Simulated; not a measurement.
# Phonon-limited resistivity of LaB6 (Pm-3m), part 3 of 4

Wanted: the electron–phonon coupling λ, α²F(ω) and the phonon-limited resistivity of LaB6 (Pm-3m), on meshes from cheap to dear.

DFT PBE, scalar-relativistic, plane waves, PAW; PAW set soft_1.

So far. Step 4 (Phonons by linear response: q 2×2×2, k 4×4×4): Among the solved wavevectors the lowest mode, translations apart, is -24.3 cm⁻¹, imaginary. Step 5 (Phonons: q 2×2×2, k 6×6×6): Among the solved wavevectors the lowest mode, translations apart, is 94 cm⁻¹, so these are real on this k mesh. The relaxed cell has a = 4.155 Å (conventional setting).

## Step 6: Coupling and resistivity: q 2×2×2, k 6×6×6, scattering 8×8×8

Phonons, couplings and the Boltzmann equation in one run.

input.yaml reads:

```yaml
crystal:
  lattice:
    - [4.1545973604, 0.0, 0.0]
    - [0.0, 4.1545973604, 0.0]
    - [0.0, 0.0, 4.1545973604]
  atoms:
    - { symbol: La, position: [0.0, 0.0, 0.0] }
    - { symbol: B, position: [0.1997760146, 0.5, 0.5] }
    - { symbol: B, position: [0.5, 0.1997760146, 0.5] }
    - { symbol: B, position: [0.8002239854, 0.5, 0.5] }
    - { symbol: B, position: [0.5, 0.8002239854, 0.5] }
    - { symbol: B, position: [0.5, 0.5, 0.1997760146] }
    - { symbol: B, position: [0.5, 0.5, 0.8002239854] }
kpoints:
  mp_grid: { grid: [6, 6, 6] }
hamiltonian:
  xc: pbe
  pseudopotentials: { kind: paw, paw: { folder: soft_1 } }
scf:
  occupations: { method: methfessel_paxton, width: 0.2 }
output:
  eigenvalues: true
phonons:
  method: dfpt
  qmesh: [2, 2, 2]
  temperatures: { t_max: 1000, t_step: 50 }
  qpath:
    path:
      - [[0.0, 0.0, 0.0], [0.0, 0.5, 0.0], [0.5, 0.5, 0.0], [0.0, 0.0, 0.0], [0.5, 0.5, 0.5], [0.0, 0.5, 0.0]]
      - [[0.5, 0.5, 0.5], [0.5, 0.5, 0.0]]
    npoints: 10
  electrical_resistivity:
    mesh: [8, 8, 8]
    temperatures: [20.0, 50.0, 80.0, 100.0, 150.0, 200.0, 273.0, 300.0, 400.0, 500.0, 600.0, 800.0]
  superconductivity: { mesh: [8, 8, 8] }
```

Run with:

```sh
$ dft run input.yaml --threads 8 --pin off --max-ram 20480MiB --backend cpu --events-out ev --progress --plain --runs-dir out
```

Numbers of over 12 decimals in the logs are rounded to 6 here.

Log:

```text
[...]
Crystal: 7 atoms, lattice volume = 71.711 Å³
Basis set: ecut = 420 eV, 1365 PW (Γ), exchange–correlation on 60×60×60 points (8 copies of the dense FFT grid, shifted against one another)
Bands: 22, of which v1, the nominal top of the filled ones, is band 15 counted from 1 (14 counted from 0)
Symmetry: 48 space group operations
k-points: 20 of 216
[...]
SCF iter   1: F=—  HF=-7192.098523 eV  |F-HF|=—  |Δ(HF+E_count)|=         —  Δρ=7.13e-2  dr2=7.42e0  ethr=3.10e-3  ⟨swp⟩=5.2  Hψ=2084  notcnv=0
[...]
SCF iter  11: F=-7189.718900 eV  HF=-7189.718900 eV  |F-HF|=9.09e-13  |Δ(HF+E_count)|=  2.73e-12  S|Δr|=    0.00e0  Δρ=1.94e-8  dr2=3.50e-13  ethr=1.00e-12  ⟨swp⟩=12.2  Hψ=2663  notcnv=0
SCF 1 converged in 11 iterations: F = -7189.718900 eV  dr2 = 3.50e-13
[...]
SCF iter   1: F=—  HF=-7192.098523 eV  |F-HF|=—  |Δ(HF+E_count)|=         —  Δρ=7.13e-2  dr2=7.42e0  ethr=3.10e-3  ⟨swp⟩=5.2  Hψ=2084  notcnv=0
[...]
SCF iter  11: F=-7189.718900 eV  HF=-7189.718900 eV  |F-HF|=2.73e-12  |Δ(HF+E_count)|=  2.73e-12  S|Δr|=    0.00e0  Δρ=1.89e-8  dr2=3.44e-13  ethr=1.00e-12  ⟨swp⟩=3.0  Hψ=830  notcnv=0
SCF 2 converged in 11 iterations: F = -7189.718900 eV  dr2 = 3.44e-13
[...]
SCF converged after 11 iterations
[...]
Free energy (F): -7189.718900 eV
[...]
Internal energy: -7189.716481 eV  (E = F + TS)
E sigma→0 (E₀):  -7189.718295 eV
Entropy (-TS):   -0.002419 eV (-0.346 meV/atom)
Fermi energy:    12.111401 eV
[...]
--- Band table (eV; the first three rows and the last of 20) ---
  k-point 0: bands = [... 11 lower, 10.2293, 10.2293, 10.2293, 12.2854, 12.2854, 12.2854, 13.5977, 13.5977, ... 3 higher]
  k-point 1: bands = [... 11 lower, 9.5916, 9.5916, 10.3145, 11.2764, 12.9753, 12.9753, 13.6273, 13.9005, ... 3 higher]
  k-point 2: bands = [... 11 lower, 8.8816, 8.8816, 10.1019, 10.5025, 13.5416, 13.5416, 13.5845, 14.0472, ... 3 higher]
  k-point 19: bands = [... 11 lower, 9.6942, 9.6942, 9.6942, 13.5109, 13.7870, 13.7870, 13.7870, 13.8024, ... 3 higher]
[...]
ASR residual: 5.283e-6 → 0.000e0 eV/Å²; symmetrization residual: 3.032e-8 eV/Å²
  ASR residual per site (eV/Å²): 5.28e-6 4.47e-6 4.47e-6 4.47e-6 4.47e-6 4.47e-6 4.47e-6
[...]
--- Phonons (arbitrary-q DFPT): 4 irreducible q on the 2×2×2 mesh ---
[...]
interpolated dispersion: 62 rows × 21 modes
[...]
--- Electrical resistivity: potentials and phonons of a 2×2×2 supercell ---
  scattering by harmonic phonons alone, with no dipole-dipole term; scattering by other electrons, impurities, surfaces and spin disorder is left out, and so is spin–orbit coupling
  the resistivity is that of a variational response, whose dependence on the energy is improved iteratively
  at the Fermi level of each mesh (of a tensor a third of its trace):
           mesh   spin    states/(eV spin)  plasma energy (eV)         λ      λ_tr    ħω_log (meV)
          8×8×8                     0.4812              4.3506    0.2338    0.2627          27.806
          4×4×4                     0.9925              3.6691    0.5045    0.5520          27.624
  resistivity on the deck's mesh, µΩ·cm:
     T (K)       trace/3  mesh converged            xx            yy            zz    lowest order   relaxation time
     20.00     1.0671e-2              no     1.0671e-2     1.0671e-2     1.0671e-2       2.5947e-2         1.0814e-2
     50.00     6.9160e-1              no     6.9160e-1     6.9160e-1     6.9160e-1       8.6242e-1         6.8171e-1
     80.00      1.8943e0              no      1.8943e0      1.8943e0      1.8943e0        2.0742e0          1.8412e0
    100.00      2.7168e0              no      2.7168e0      2.7168e0      2.7168e0        2.9166e0          2.6333e0
    150.00      4.9525e0              no      4.9525e0      4.9525e0      4.9525e0        5.2824e0          4.7876e0
    200.00      7.6181e0              no      7.6181e0      7.6181e0      7.6181e0        8.1280e0          7.3614e0
    273.00      1.2163e1              no      1.2163e1      1.2163e1      1.2163e1        1.2877e1          1.1763e1
    300.00      1.3957e1              no      1.3957e1      1.3957e1      1.3957e1        1.4715e1          1.3504e1
    400.00      2.0709e1              no      2.0709e1      2.0709e1      2.0709e1        2.1527e1          2.0047e1
    500.00      2.7216e1              no      2.7216e1      2.7216e1      2.7216e1        2.8053e1          2.6335e1
    600.00      3.3275e1              no      3.3275e1      3.3275e1      3.3275e1        3.4188e1          3.2164e1
    800.00      4.4199e1              no      4.4199e1      4.4199e1      4.4199e1        4.5438e1          4.2610e1
  mean free path at 20 K (of a tensor a third of its trace): 26712 nm by what each carries, 20900 by the Fermi surface alone
  Hall coefficient in a weak field at 20 K (a third of the trace): -4.263e-10 m³/C (as a tensor it moves by 14.6 % between the two finest meshes); by each state's relaxation time: -4.287e-10 m³/C; by a constant relaxation time: -3.613e-10 m³/C
[...]
the resistivity times a path that all electrons share, by the Fermi surface of the deck's mesh alone (a third of the trace): 2.230e-15 Ω·m²
  not converged in the mesh (λ; λ_tr; the resistivity at 20 K by 184.19 %; the resistivity at 50 K by 207.24 %; the resistivity at 80 K by 207.57 %; the resistivity at 100 K by 205.57 %; the resistivity at 150 K by 196.04 %; the resistivity at 200 K by 184.51 %; the resistivity at 273 K by 170.70 %; the resistivity at 300 K by 166.82 %; the resistivity at 400 K by 156.75 %; the resistivity at 500 K by 150.50 %; the r [...]
  vibrations of 8 cells: unjudged by the run; compare a larger repeat
  the changes of the potential over all sites missed a rigid shift's by 0.00 % (the site terms' by 0.01 %)
  at the force constants' own smearing the fine mesh and the k-points of their solves give squared frequencies that differ by 6.3 % of the larger at the most, at (0, 0, -0.5)
--- Superconductivity: potentials and phonons of a 2×2×2 supercell ---
           mesh         λ    ħω_log (meV)  μ* declared at (meV)
          8×8×8    0.2338          27.806               58.355
          4×4×4    0.5045          27.624               57.145
  λ by the species' shares of the modes' patterns: La 0.1290, B 0.1048
  with the Fermi level up to 158.6 meV (the hardest mode) off, states and modes as they are: density of states 0.3649 to 1.0905 /eV of one spin and cell, λ 0.1801 to 0.5513
  transition temperature on the deck's mesh (K), isotropic and anisotropic, restricted to the Fermi surface (FSR) and over the full bandwidth (FBW), and the last with the density of states resolved in a narrower window:
        μ*   McMillan   Allen–Dynes      iso. FSR      iso. FBW    aniso. FSR    aniso. FBW  narrow window
      0.08      0.032         0.033    none_found    none_found    none_found    none_found     none_found
      0.10      0.006         0.006    none_found    none_found    none_found    none_found     none_found
      0.12      0.000         0.000    none_found    none_found    none_found    none_found     none_found
      0.13      0.000         0.000    none_found    none_found    none_found    none_found     none_found
      0.14      0.000         0.000    none_found    none_found    none_found    none_found     none_found
      0.16      0.000         0.000    none_found    none_found    none_found    none_found     none_found
      0.20      0.000         0.000    none_found    none_found    none_found    none_found     none_found
  none_found: no transition down to 0.1 K
  isotope coefficients −∂ln Tc/∂ln M under μ* = 0.13, the force constants as they are, of the isotropic transitions restricted to the Fermi surface and over the full bandwidth: La - and -, B - and -
  not converged in the mesh (λ, the transition temperature): between neighbouring meshes, the two finest first, λ moves by 115.75 % and the anisotropic transition temperature over the full bandwidth at μ* = 0.13 by (not known); converged means that the two finest part by at most 2.00 % and 5.00 %
  vibrations of 8 cells: unjudged by the run; compare a larger repeat
[...]
```

Elapsed: 11 min, on 8 threads of Arm Neoverse N1, shared host; peak memory 5.7 GiB.

This step gave:

* resistivity at 300 K: 13.96 μΩ cm
* coupling constant λ: 0.2338
* density of states at the Fermi level: 0.4812 states/eV a spin and cell
* log mean phonon energy ħω_log: 27.81 meV
* transport coupling constant λ_tr: 0.2627, 0.2627, 0.2627 (xx, yy, zz)
* Drude plasma energy: 4.351, 4.351, 4.351 eV (xx, yy, zz)
* resistivity times mean free path: 22.3, 22.3, 22.3 × 10⁻¹⁶ Ω m² (xx, yy, zz)
* second-moment phonon energy ħω₂: 58.35 meV

Resistivity, by row:

```csv
T (K),ρ_xx (μΩ cm),ρ_yy,ρ_zz,"ρ by Ziman's lowest order, mean","ρ by relaxation times, mean",within 2 % of the coarser mesh
20,0.01067,0.01067,0.01067,0.02595,0.01081,no
50,0.6916,0.6916,0.6916,0.8624,0.6817,no
80,1.894,1.894,1.894,2.074,1.841,no
100,2.717,2.717,2.717,2.917,2.633,no
150,4.953,4.953,4.953,5.282,4.788,no
200,7.618,7.618,7.618,8.128,7.361,no
273,12.16,12.16,12.16,12.88,11.76,no
300,13.96,13.96,13.96,14.72,13.5,no
400,20.71,20.71,20.71,21.53,20.05,no
500,27.22,27.22,27.22,28.05,26.33,no
600,33.28,33.28,33.28,34.19,32.16,no
800,44.2,44.2,44.2,45.44,42.61,no
```

Some states were left unconverged by the eigensolver. By its own test the run is not converged in the mesh. λ = 0.234 and 14.0 μΩ cm at 300 K. The run's own test puts 167 % between its two finest meshes on the component of the resistivity at 300 K that moves most, so it is not converged. By the run's own test λ moves by 116 % between its two finest scattering meshes.

## Step 7: Electron–phonon run: scattering mesh 12×12×12

The next rung changes the scattering mesh, which samples the Fermi surface.

Edit input.yaml of step 6 so:

```diff
@@ -32,4 +32,4 @@
   electrical_resistivity:
-    mesh: [8, 8, 8]
+    mesh: [12, 12, 12]
     temperatures: [20.0, 50.0, 80.0, 100.0, 150.0, 200.0, 273.0, 300.0, 400.0, 500.0, 600.0, 800.0]
-  superconductivity: { mesh: [8, 8, 8] }
+  superconductivity: { mesh: [12, 12, 12] }
```

Log:

```text
[...]
Crystal: 7 atoms, lattice volume = 71.711 Å³
Basis set: ecut = 420 eV, 1365 PW (Γ), exchange–correlation on 60×60×60 points (8 copies of the dense FFT grid, shifted against one another)
Bands: 22, of which v1, the nominal top of the filled ones, is band 15 counted from 1 (14 counted from 0)
Symmetry: 48 space group operations
k-points: 20 of 216
[...]
SCF iter   1: F=—  HF=-7192.098523 eV  |F-HF|=—  |Δ(HF+E_count)|=         —  Δρ=7.13e-2  dr2=7.42e0  ethr=3.10e-3  ⟨swp⟩=5.2  Hψ=2084  notcnv=0
[...]
SCF iter  11: F=-7189.718900 eV  HF=-7189.718900 eV  |F-HF|=9.09e-13  |Δ(HF+E_count)|=  2.73e-12  S|Δr|=    0.00e0  Δρ=1.94e-8  dr2=3.50e-13  ethr=1.00e-12  ⟨swp⟩=12.2  Hψ=2663  notcnv=0
SCF 1 converged in 11 iterations: F = -7189.718900 eV  dr2 = 3.50e-13
[...]
SCF iter   1: F=—  HF=-7192.098523 eV  |F-HF|=—  |Δ(HF+E_count)|=         —  Δρ=7.13e-2  dr2=7.42e0  ethr=3.10e-3  ⟨swp⟩=5.2  Hψ=2084  notcnv=0
[...]
SCF iter  11: F=-7189.718900 eV  HF=-7189.718900 eV  |F-HF|=2.73e-12  |Δ(HF+E_count)|=  2.73e-12  S|Δr|=    0.00e0  Δρ=1.89e-8  dr2=3.44e-13  ethr=1.00e-12  ⟨swp⟩=3.0  Hψ=830  notcnv=0
SCF 2 converged in 11 iterations: F = -7189.718900 eV  dr2 = 3.44e-13
[...]
SCF converged after 11 iterations
[...]
Free energy (F): -7189.718900 eV
[...]
Internal energy: -7189.716481 eV  (E = F + TS)
E sigma→0 (E₀):  -7189.718295 eV
Entropy (-TS):   -0.002419 eV (-0.346 meV/atom)
Fermi energy:    12.111401 eV
[...]
--- Band table (eV; the first three rows and the last of 20) ---
  k-point 0: bands = [... 11 lower, 10.2293, 10.2293, 10.2293, 12.2854, 12.2854, 12.2854, 13.5977, 13.5977, ... 3 higher]
  k-point 1: bands = [... 11 lower, 9.5916, 9.5916, 10.3145, 11.2764, 12.9753, 12.9753, 13.6273, 13.9005, ... 3 higher]
  k-point 2: bands = [... 11 lower, 8.8816, 8.8816, 10.1019, 10.5025, 13.5416, 13.5416, 13.5845, 14.0472, ... 3 higher]
  k-point 19: bands = [... 11 lower, 9.6942, 9.6942, 9.6942, 13.5109, 13.7870, 13.7870, 13.7870, 13.8024, ... 3 higher]
[...]
ASR residual: 5.283e-6 → 0.000e0 eV/Å²; symmetrization residual: 3.032e-8 eV/Å²
  ASR residual per site (eV/Å²): 5.28e-6 4.47e-6 4.47e-6 4.47e-6 4.47e-6 4.47e-6 4.47e-6
[...]
--- Phonons (arbitrary-q DFPT): 4 irreducible q on the 2×2×2 mesh ---
[...]
interpolated dispersion: 62 rows × 21 modes
[...]
--- Electrical resistivity: potentials and phonons of a 2×2×2 supercell ---
[...]
at the Fermi level of each mesh (of a tensor a third of its trace):
[...]
12×12×12                     0.4098              4.7205    0.2081    0.2237          27.230
          6×6×6                     0.3519              4.0110    0.1705    0.1937          26.917
          3×3×3                     0.7630              2.4615    0.3115    0.3197          32.279
  resistivity on the deck's mesh, µΩ·cm:
[...]
20.00     7.9643e-3              no     7.9643e-3     7.9643e-3     7.9643e-3       1.8625e-2         8.1727e-3
     50.00     5.0295e-1              no     5.0295e-1     5.0295e-1     5.0295e-1       6.1780e-1         4.9701e-1
     80.00      1.3748e0              no      1.3748e0      1.3748e0      1.3748e0        1.4808e0          1.3351e0
    100.00      1.9652e0              no      1.9652e0      1.9652e0      1.9652e0        2.0745e0          1.9021e0
    150.00      3.5417e0              no      3.5417e0      3.5417e0      3.5417e0        3.7158e0          3.4181e0
    200.00      5.3909e0              no      5.3909e0      5.3909e0      5.3909e0        5.6694e0          5.2012e0
    273.00      8.5449e0              no      8.5449e0      8.5449e0      8.5449e0        8.9606e0          8.2560e0
    300.00      9.8033e0              no      9.8033e0      9.8033e0      9.8033e0        1.0255e1          9.4775e0
    400.00      1.4655e1              no      1.4655e1      1.4655e1      1.4655e1        1.5175e1          1.4188e1
    500.00      1.9553e1              no      1.9553e1      1.9553e1      1.9553e1        2.0079e1          1.8935e1
    600.00      2.4330e1              no      2.4330e1      2.4330e1      2.4330e1        2.4863e1          2.3550e1
    800.00      3.3450e1              no      3.3450e1      3.3450e1      3.3450e1        3.4042e1          3.2328e1
[...]
vibrations of 8 cells: unjudged by the run; compare a larger repeat
[...]
--- Superconductivity: potentials and phonons of a 2×2×2 supercell ---
           mesh         λ    ħω_log (meV)  μ* declared at (meV)
       12×12×12    0.2081          27.230               57.185
          6×6×6    0.1705          26.917               56.253
          3×3×3    0.3115          32.279               62.145
  λ by the species' shares of the modes' patterns: La 0.1170, B 0.0911
[...]
0.08      0.006         0.006    none_found    none_found    none_found    none_found     none_found
      0.10      0.000         0.000    none_found    none_found    none_found    none_found     none_found
      0.12      0.000         0.000    none_found    none_found    none_found    none_found     none_found
      0.13      0.000         0.000    none_found    none_found    none_found    none_found     none_found
      0.14      0.000         0.000    none_found    none_found    none_found    none_found     none_found
      0.16      0.000         0.000    none_found    none_found    none_found    none_found     none_found
      0.20          -             -    none_found    none_found    none_found    none_found     none_found
  none_found: no transition down to 0.1 K
[...]
not converged in the mesh (λ): between neighbouring meshes, the two finest first, λ moves by 18.04 % and 82.67 % and the anisotropic transition temperature over the full bandwidth at μ* = 0.13 by nothing (neither mesh has one) and nothing (neither mesh has one); converged means that the two finest part by at most 2.00 % and 5.00 %
  vibrations of 8 cells: unjudged by the run; compare a larger repeat
[...]
```

It took 11 min on 8 threads; peak memory 5.7 GiB; 83 min of CPU time.

Numbers from this step:

```yaml
resistivity_at_300_k: 9.803 μΩ cm
coupling_constant_lambda: 0.2081
density_of_states_at_the_fermi_level: 0.4098 states/eV a spin and cell
log_mean_phonon_energy_omega_log: 27.23 meV
transport_coupling_constant_lambda_tr: 0.2237, 0.2237, 0.2237 (xx, yy, zz)
drude_plasma_energy: 4.721, 4.721, 4.721 eV (xx, yy, zz)
resistivity_times_mean_free_path: 20.28, 20.28, 20.28 × 10⁻¹⁶ Ω m² (xx, yy, zz)
second_moment_phonon_energy_omega: 57.19 meV
```

Solved on the 2×2×2 mesh alone; all other wavevectors are interpolated. Phonon branches along the path, in cm⁻¹:

```
    point  branch 1  branch 2  branch 3  branch 4  branch 18  branch 19  branch 20  branch 21
        Γ         0         0         0       180        843       1098       1098       1250
  halfway        76        76        94       205        868       1097       1107       1231
        X        94        94        96       249        889       1096       1123       1206
  halfway        94       101       102       274        907       1106       1126       1187
        M        94       109       109       274        924       1130       1130       1153
  halfway        88        92       100       232        889       1102       1112       1213
        Γ         0         0         0       180        843       1098       1098       1250
  halfway        97        97       100       314        908       1114       1114       1196
        R       103       103       103       273        947       1142       1142       1142
  halfway        99       100       104       328        925       1116       1131       1173
        X        94        94        96       249        889       1096       1123       1206
jump to R       103       103       103       273        947       1142       1142       1142
  halfway        99       106       106       273        939       1136       1136       1148
        M        94       109       109       274        924       1130       1130       1153
```

The Eliashberg function α²F has structure finer than the step of the table below, so its rows give means over 5 meV, whole bins alone (the curve runs from 0.62 to 158 meV). Peaks (meV: height): α²F 13.0: 0.386, 68.8: 0.123, 86.1: 0.952; α²F tr 13.0: 0.486, 68.8: 0.146, 86.1: 0.750, 139.4: 0.145.

Table of Eliashberg function α²F by phonon energy; means over each step:

| phonon energy (meV) | α²F | α²F tr |
| --- | --- | --- |
| 5 | 2.9e-4 | 1.6e-4 |
| 10 | 0.0689 | 0.0711 |
| 15 | 0.0768 | 0.0933 |
| 20 | 1.6e-5 | 8.2e-6 |
| 25 | 0.00133 | 6.7e-4 |
| 30 | 0.00316 | 0.00217 |
| 35 | 0.00814 | 0.00805 |
| 40 | 0.0150 | 0.0171 |
| 45 | 0.00661 | 0.00723 |
| 50 | 0.0137 | 0.0155 |
| 55 | 0.0133 | 0.0136 |
| 60 | 0.0254 | 0.0263 |
| 65 | 0.0426 | 0.0487 |
| 70 | 0.0763 | 0.0959 |
| 75 | 0.00817 | 0.00962 |
| 80 | 1.8e-4 | 2.7e-4 |
| 85 | 0.343 | 0.314 |
| 90 | 0.00973 | 0.00655 |
| 95 | 0.00163 | 0.00149 |
| 100 | 0.00348 | 0.00284 |
| 105 | 0.00591 | 0.00554 |
| 110 | 0.00372 | 0.00425 |
| 115 | 0.00218 | 0.00367 |
| 120 | 1.7e-5 | 2.5e-5 |
| 125 | 0 | 0 |
| 130 | 0 | 0 |
| 135 | 0.0245 | 0.0235 |
| 140 | 0.0579 | 0.0702 |
| 145 | 0.0304 | 0.0351 |
| 150 | 0.0255 | 0.0256 |
| 155 | 0.00859 | 0.00732 |

Resistivity, by row:

| T (K) | ρ_xx (μΩ cm) | ρ_yy | ρ_zz | ρ by Ziman's lowest order, mean | ρ by relaxation times, mean | within 2 % of the coarser mesh |
| --- | --- | --- | --- | --- | --- | --- |
| 20 | 0.007964 | 0.007964 | 0.007964 | 0.01863 | 0.008173 | no |
| 50 | 0.503 | 0.503 | 0.503 | 0.6178 | 0.497 | no |
| 80 | 1.375 | 1.375 | 1.375 | 1.481 | 1.335 | no |
| 100 | 1.965 | 1.965 | 1.965 | 2.075 | 1.902 | no |
| 150 | 3.542 | 3.542 | 3.542 | 3.716 | 3.418 | no |
| 200 | 5.391 | 5.391 | 5.391 | 5.669 | 5.201 | no |
| 273 | 8.545 | 8.545 | 8.545 | 8.961 | 8.256 | no |
| 300 | 9.803 | 9.803 | 9.803 | 10.26 | 9.477 | no |
| 400 | 14.66 | 14.66 | 14.66 | 15.17 | 14.19 | no |
| 500 | 19.55 | 19.55 | 19.55 | 20.08 | 18.93 | no |
| 600 | 24.33 | 24.33 | 24.33 | 24.86 | 23.55 | no |
| 800 | 33.45 | 33.45 | 33.45 | 34.04 | 32.33 | no |

(Part 3 of 4 ends here.)

[Logs are printed without paths, hosts, clocks, repeated set-up lines and the standing remarks that a program may print on its own settings, such as how far it seeks lower states.]

[Hosts, paths, dates, database ids (printed as entryN), source tags and the programs' standing remarks are cut or masked in the printed files.]
